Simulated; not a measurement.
## Quasiparticle gap of NiS2 (pentagonal sheet)

Wanted: the fundamental gap of NiS2 (pentagonal sheet) with a many-body correction, and what it costs.

Calculated with an electronic-structure code; PBE, then G0W0 on it, plane waves, PAW.

This is a report of a sequence of runs, with most program output left out.

In doubt: one-shot GW on d or f shells is unsure (step 3), so the values of those runs are not to be relied on.

**1. The starting structure**

The cell holds 6 atoms: 2 Ni and 4 S. Its edges and angles: a = 5.219 Å, b = 5.330 Å, c = 25.500 Å, α = 90.0°, β = 90.0°, γ = 90.0°. Vacuum lies along c.

The structure was relaxed with PBE. The runs that relaxed it are not among those shown. The default PAW set here is soft_2. Its files were made with PBE. The Coulomb interaction is cut off across the vacuum.

**2. The PBE band structure**

The cheap functional maps the bands first; the places of the edges decide which points the dearer methods must see.

This step: DFT, PBE, plane waves, PAW.

File input.yaml:

```yaml
crystal:
  lattice:
    - [5.2194619928, 0.0, 0.0]
    - [0.0, 5.3295523512, 0.0]
    - [0.0, 0.0, 25.5]
  atoms:
    - { symbol: Ni, position: [0.0, 0.0, 0.5] }
    - { symbol: Ni, position: [0.5, 0.5, 0.5] }
    - { symbol: S, position: [0.1173714194, 0.3756028485, 0.4774467022] }
    - { symbol: S, position: [0.8826285806, 0.6243971515, 0.5225532978] }
    - { symbol: S, position: [0.3826285806, 0.8756028485, 0.4774467022] }
    - { symbol: S, position: [0.6173714194, 0.1243971515, 0.5225532978] }
  periodic: [true, true, false]
kpoints:
  mp_grid: { grid: [4, 4, 1] }
  band_path:
    path: [[0, 0, 0], [0.5, 0, 0], [0.5, 0.5, 0], [0, 0.5, 0], [0, 0, 0]]
    npoints: 10
hamiltonian:
  xc: pbe
scf:
  occupations: { method: fermi_dirac, width: 0.02 }
  n_extra_bands: 6
output:
  eigenvalues: true
  write_density: true
  write_potential: true
  elf: true
  volumetric_format: npy
```

Run with:

```bash
> dft run input.yaml --threads 8 --pin off --max-ram 17510MiB --backend cpu --events-out ev --progress --plain --runs-dir out
```

The job ended after 5 s (8 threads of Intel Xeon 6975P-C (Granite Rapids), shared host; peak memory 1.6 GiB).

Numbers from this step:

```yaml
filled_bands: 30
gap: 0.8139 eV
valence_top_at: Γ
conduction_bottom_at: S
least_direct_gap: 1.214 eV
cell_height: 25.5 Å
thickness_between_outer_atoms: 1.150 Å
ionisation_potential_top_face: 5.285 eV
electron_affinity_top_face: 4.471 eV
```

The gap is indirect, with the least direct gap 0.40 eV higher.

The electronic bands at the labelled points (eV, zero at the top of the highest nominally filled band):

```csv
point,band 27,band 28,band 29,band 30,band 31,band 32,band 33,band 34
Γ,-0.87,-0.58,-0.47,0.00,1.28,2.15,2.56,2.73
halfway,-0.90,-0.59,-0.57,-0.07,1.16,1.94,2.43,2.49
X,-0.80,-0.80,-0.25,-0.25,1.30,1.30,2.51,2.51
halfway,-0.81,-0.81,-0.49,-0.49,1.20,1.20,2.73,2.73
S,-1.04,-1.04,-0.76,-0.76,0.81,0.81,3.09,3.09
halfway,-0.73,-0.73,-0.67,-0.67,1.00,1.00,2.63,2.63
Y,-0.73,-0.73,-0.41,-0.41,1.26,1.26,2.12,2.12
halfway,-0.87,-0.63,-0.52,-0.12,1.19,1.54,2.07,2.91
Γ,-0.87,-0.58,-0.47,0.00,1.28,2.15,2.56,2.73
```

ELF in the ca plane at fractional y = 0.000, with atoms of Ni within 0.2 Å of it. It is the smooth field of the valence electrons, not physical close to the nuclei.

Ten even steps from '0' (0.00) to '9' (0.90), each cell a mean:
```
00000000000000000011234542110000000000000000
00000000000000000001222222210000000000000000
00000000000000000000112345532100000000000000
00000000000000000000025788875310000000000000
00000000000000000000125788998521000000000000
00000000000000001234446888999741000000000000
00000000000000013578888888998631000000000000
00000000000000024799988876665310000000000000
00000000000000014799987753211000000000000000
00000000000000002579988742000000000000000000
00000000000000000246777531100000000000000000
00000000000000000012332221110000000000000000
00000000000000000001123432210000000000000000
00000000000000000011235742210000000000000000
```
Columns run along c (16.0 Å, from fractional 0.17 to 0.80 of the cell), rows up along a (5.2 Å). Atoms in or near the plane, at fractional coordinates: Ni at (0.50, 0.00).

Electrostatic potential energy in the ca plane at fractional y = 0.000, with atoms of Ni within 0.2 Å of it. With pseudopotentials it is smooth inside the atoms' cores, unlike the true potential.

Values in eV, 8 rows by 16 columns, each cell a mean:
```
  0   0   0   0   0   0  -1 -10 -29 -10  -1   0   0   0   0   0
  0   0   0   0   0   0   0  -3 -12  -6  -1   0   0   0   0   0
  0   0   0   0   0   0   0  -2 -16 -18  -1   0   0   0   0   0
  0   0   0   0   0   0   0  -7 -17 -16  -1   0   0   0   0   0
  0   0   0   0   0   0  -1 -19 -18  -4   0   0   0   0   0   0
  0   0   0   0   0   0  -1 -14 -13  -2   0   0   0   0   0   0
  0   0   0   0   0   0  -1  -6 -17  -4   0   0   0   0   0   0
  0   0   0   0   0   0  -1 -12 -30 -12  -1   0   0   0   0   0
```
Columns run along c (16.0 Å, from fractional 0.17 to 0.80 of the cell; values clipped at the 3rd and 97th percentile), rows up along a (5.2 Å). Atoms in or near the plane, at fractional coordinates: Ni at (0.50, 0.00).

**3. One-shot GW**

G0W0 replaces the xc potential by the self-energy, built once from these orbitals. Only a window of levels is corrected, while the sums run over the empty bands that the input names.

This step: G0W0 on PBE, plane waves, PAW.

input.yaml, the sections that differ from step 2:

```yaml
kpoints:
  mp_grid: { grid: [4, 4, 1] }
scf:
  occupations: { method: fixed }
  convergence: { dr2_threshold: 1.0e-10 }
gw:
  n_empty_bands: 844
  ecut_chi: 65.0
  qp_bands: [v2, c2]
  qp_kpoints: band_edges
  screening: { model: contour_deformation }
# crystal, hamiltonian: as in step 2
# output: removed
```

The job ended after 4.3 min (8 threads; peak memory 13 GiB; 29 min of CPU time).

This step gave:

```
bands summed                                 : 874
plane waves in the screening matrix          : 853
q-points in the mesh                         : 16
G0W0 gap on the mesh                         : 1.928 eV
k of the valence top                         : 0, 0, 0
k of the conduction bottom                   : -0.5, -0.5, 0
starting gap on the mesh                     : 0.8139 eV
Z at the valence top                         : 0.6146
Z at the conduction bottom                   : 0.6431
least direct G0W0 gap on the computed points : 2.205 eV
```

The gap on the mesh goes from 0.81 eV to 1.93 eV, a correction of +1.11 eV. Between the two edge states, bare exchange in place of the xc potential would open the gap by 8.73 eV, and correlation takes back 7.62 eV.

Limits: finite bands, cutoff and mesh; coarse mesh for a sheet; no spin polarisation; d states lean on the start. v1 is the top filled band, c1 the lowest empty one. The levels before and after the correction (eV, zero at the valence-band top of each column):

```
           conduction bottom  valence top
Kohn-Sham               0.81         0.00
     G0W0               1.93         0.00
```

```
                         level  occupation  energy (eV)
Kohn-Sham                 Γ v2           2       -0.472
Kohn-Sham                 Γ v1           2        0.000
Kohn-Sham                 Γ c1           0        1.280
Kohn-Sham                 Γ c2           0        2.151
Kohn-Sham  (-0.5 -0.5 0) v2-v1           2       -0.756
Kohn-Sham  (-0.5 -0.5 0) c1-c2           0        0.814
     G0W0                 Γ v2           2       -0.350
     G0W0                 Γ v1           2        0.000
     G0W0                 Γ c1           0        2.217
     G0W0                 Γ c2           0        3.029
     G0W0  (-0.5 -0.5 0) v2-v1           2       -0.694
     G0W0  (-0.5 -0.5 0) c1-c2           0        1.928
```

The parts of the quasiparticle energy at the two band edges (eV; QP = start + Σx + Σc − Vxc):

```csv
run,edge,start,Σx,Σc,Vxc,Z,QP
G0W0,valence top,-5.28,-33.91,5.61,-28.14,0.61,-5.44
G0W0,conduction bottom,-4.47,-26.11,-2.01,-29.08,0.64,-3.51
```

**4. Spin-orbit coupling**

Spin-orbit coupling can split or shift the edges; a non-collinear run measures by how much.

This step: DFT, PBE with spin-orbit coupling, plane waves, PAW.

input.yaml, the sections that differ from step 3:

```yaml
kpoints:
  mp_grid: { grid: [4, 4, 1] }
  band_path:
    path: [[0, 0, 0], [0.5, 0, 0], [0.5, 0.5, 0], [0, 0.5, 0], [0, 0, 0]]
    npoints: 10
scf:
  occupations: { method: fermi_dirac, width: 0.02 }
  n_extra_bands: 12
magnetization:
  noncollinear: true
  spin_orbit: true
output:
  eigenvalues: true
# crystal, hamiltonian: as in step 3
# gw: removed
```

The job ended after 39 s (8 threads; peak memory 5.2 GiB; 4.9 min of CPU time).

This step gave:

* filled bands: 60
* gap: 0.7998 eV
* valence top at: Γ
* conduction bottom at: S
* least direct gap: 1.211 eV
* cell height: 25.5 Å
* thickness between outer atoms: 1.150 Å
* ionisation potential (top face): 5.280 eV
* electron affinity (top face): 4.480 eV

The gap stands −0.01 eV against PBE.

With spin-orbit coupling the PBE gap goes from 0.814 eV to 0.800 eV, a change of −0.014 eV, read at the same corners and edge points and on the mesh. Added to the G0W0 gap, 1.928 eV, it gives 1.914 eV.

**5. Summary of results**

| Quantity | Value |
| --- | --- |
| PBE gap | 0.81 eV, indirect |
| G0W0 gap on the mesh | 1.93 eV, from k = Γ to k = (-0.500, -0.500, 0.000) |
| with the spin-orbit change | 1.91 eV |
| GW settings | 4×4×1 mesh, 844 empty bands, screening to 65 eV |
| known limits | not at the basis limit; coarse mesh for a sheet; no spin polarisation; d states lean on the start |

G0W0 changes the gap by +1.11 eV, from 0.81 eV to 1.93 eV on the mesh: the valence edge shifts by −0.16 eV and the conduction edge by +0.96 eV on the run's own scale; in a sheet such absolute shifts are far from their band limit. Z is 0.61 and 0.64 at the edges, low enough that weight is lost to satellites. The GW step took 4.3 min, about 52 times the 5 s of the PBE step. The run is at finite bands, cutoff and mesh; with a second rung (874 bands and 65 eV gave 1.93 eV, 1580 bands and 97.5 eV 1.80 eV), a line in one over the bands estimates the limit at 1.65 eV on this mesh. The mesh in the plane is coarse for a sheet; gap and any exciton binding can still move on denser ones. The runs have no spin polarisation. For a closed low-spin shell that is the natural state; where a d or f shell is open it is a constraint, and the gap is then not the crystal's own. With d states at the gap, one-shot GW leans hard on its start.

[Paths, hosts, dates, memory and timing lines, banners, echoed tables and standing remarks are left out of the program output.]

[Logs are printed without paths, hosts, clocks, repeated set-up lines and the standing remarks that a program may print on its own settings, such as how far it seeks lower states.]

[Runs of the session that timed out or met a known fault of the program may be left out.]

[Cells called generated may have been cut or substituted from an entry of the Crystallography Open Database or the Materials Project.]

[Hosts, paths, dates, database ids (printed as entryN), source tags and the programs' standing remarks are cut or masked in the printed files.]
